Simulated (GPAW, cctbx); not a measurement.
## By hand: from a DFT structure factor to an extinction distance in PbTe with a Pb vacancy

PbTe with a Pb vacancy, Fm-3m (no. 225), a = 12.9037 Å, b = 12.9037 Å, c = 12.9037 Å, α = 90.00°, β = 90.00°, γ = 90.00°.

```
atom  mult.       x    y    z
 Pb1     24     1/4  1/4    0
 Pb2      4     1/2    0    0
 Te1     24  0.2487    0    0
 Te2      8     1/4  1/4  3/4
```

The cell is our own: PbTe with a Pb vacancy, neutral, in a cell of 15 atoms, repeated periodically, so this is a dense ordered array of defects; cell and atoms are relaxed.

A DFT run (GPAW, PBE, 450 eV, 3×3×3 k-points, Fermi–Dirac width 0.1 eV, spin-polarised) gives the static X-ray structure factor of 020 as 315.847 e for the conventional cell; superposed free atoms give 316.387 e. **Problem.** Find the Fourier component V of the crystal potential and the two-beam extinction distance at 120 kV in both cases.

## Step 1: Geometry

The cell volume is Ω = 2148.52 Å³ and d(020) = 6.4519 Å, so g = 1/d = 0.1550 Å⁻¹.

## Step 2: The nuclei

Electrons feel nuclei as well as electrons, so the nuclear charges are summed with the same phases.

Phase sums Σ exp(2πi h·x), turned so that the total is real and positive: Pb +4.000, Te -0.001. Then F_Z = 82 × (+4.000) + 52 × (-0.001) = 327.94 e. The electron term has the same sign for this reflection.

## Step 3: Mott–Bethe

Poisson's equation, term by term, gives V = (e/4πε₀)(F_Z − F)/(πΩg²), with e/4πε₀ = 14.3996 V Å.

The prefactor is 14.3996 × 6.4519²/(π × 2148.52) = 0.08880 V per electron. Free atoms: (327.94 − 316.387) × 0.08880 = 1.026 V. Crystal: (327.94 − 315.847) × 0.08880 = 1.074 V. F changes by -0.17 % and V by +4.7 %: the same 0.54 e is measured against F_Z − F = 11.6 e in place of F = 316.4 e.

## Step 4: Extinction distance

In the two-beam case ξ = 1/(λU) with U = 2γm₀eV/h², that is ξ = 150.41 V Å²/(γλV).

At 120 kV, λ = 0.03349 Å and γ = 1.2348. Free atoms: ξ = 3544 Å. Crystal: ξ = 3386 Å. The thickness fringes go as sin²(πt/ξ), so the two patterns slip by a quarter of a period when t|1/ξ₁ − 1/ξ₀| = 1/4, at t ≈ 1896 nm, thicker than usual samples. Thermal motion, absorption and many-beam coupling, left out here, change a real pattern.

## Step 5: Answer

V(020) is 1.07 V against 1.03 V, and ξ is 3386 against 3544 Å. Limits: static atoms, two beams.

Run times and hardware (Te8Pb7), on shared hosts:

| program | run | level | atoms | k-mesh | cutoff | hardware | wall time |
| --- | --- | --- | --- | --- | --- | --- | --- |
| GPAW | relaxation | PBE, spin-polarised | 15 | 2×2×2 | 570 eV | 8 MPI ranks of Arm Neoverse N1 | 13 min |
| GPAW | SCF and density | PBE, spin-polarised | 15 | 3×3×3 | 450 eV | 8 MPI ranks of Arm Neoverse N1 | 2 min |
| cctbx | structure factors | – | – | – | – | 1 thread of Arm Neoverse N1 | 0.71 s |

Each time is that of one step. Some steps read the files of earlier runs, which need not all be listed here.

[Outputs are excerpts: Python notices, other lines and further rows are left out; steps that failed or that the build refused (PBEsol, TPSS) are not shown.]

[Logs are printed without paths, hosts, clocks, repeated set-up lines and the standing remarks that a program may print on its own settings, such as how far it seeks lower states.]
